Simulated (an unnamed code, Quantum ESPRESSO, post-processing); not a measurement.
# Calculated records

**Ballistic transmission: 3 layers of Li in Ca(100), on the host's sites**

The cell holds 16 atoms: 13 Ca and 3 Li. Its edges and angles: a = 3.903 Å, b = 3.903 Å, c = 39.888 Å, α = 90.0°, β = 90.0°, γ = 90.0°. It derives from Ca. Regions: left lead, 6 atoms (6 Ca); channel, 4 atoms (3 Li and 1 Ca); right lead, 6 atoms (6 Ca). The structure is stacked along c, and the current runs across the ab planes.

* method: plane-wave DFT, LDA, GBRV ultrasoft pseudopotentials (and 3 further levels or steps)
* program: Quantum ESPRESSO 7.5, the unnamed code and post-processing
* settings of one run: cutoff 40 Ry, smearing, Marzari-Vanderbilt smearing, smearing width 0.01 Ry, SCF threshold 1.00e-7 Ry, gbrv-lda-1.5 potentials, 6×6×1 k-mesh, mpi ranks 4, pools 2, omp threads 1, 3 layers
* notes: The mean rests on 28 distinct points, the heaviest weighing 0.06, and the mesh was not tested, so even the second digit is unsure. The geometry is as built, not relaxed, and the leads are short.
* conductance from T at the Fermi level, a cell (G₀ = 2e²/h): 0.916 G₀
* conductance per area: 466 S/μm²
* lead channels per spin: 1.43
* the same conductance by the unnamed code: 0.929 G₀

The junction conducts 0.916 G₀ a cell at the Fermi level (LDA, GBRV ultrasoft). At the Fermi level the junction passes 64 % of what the leads offer.

Wall times in the study that this comes from, which may hold more runs than are used here (LDA, Li3Ca13, 16 atoms), on shared hosts:

| program | run | k-mesh | cutoff | hardware | wall time |
| --- | --- | --- | --- | --- | --- |
| unnamed code | SCF and transmission | 6×6×1 | 420 eV | 4 threads of Arm Neoverse V2 | 57 s |

Each time is that of one step. Some steps read the files of earlier runs, which need not all be listed here.

[Hosts, paths, dates, database ids (printed as entryN), source tags and the programs' standing remarks are cut or masked in the printed files.]

[Maps of the electrostatic potential energy from the unnamed code leave out the sawtooth potential of an applied field or a dipole correction, so their vacuum need not be flat; planar profiles and work functions include it.]
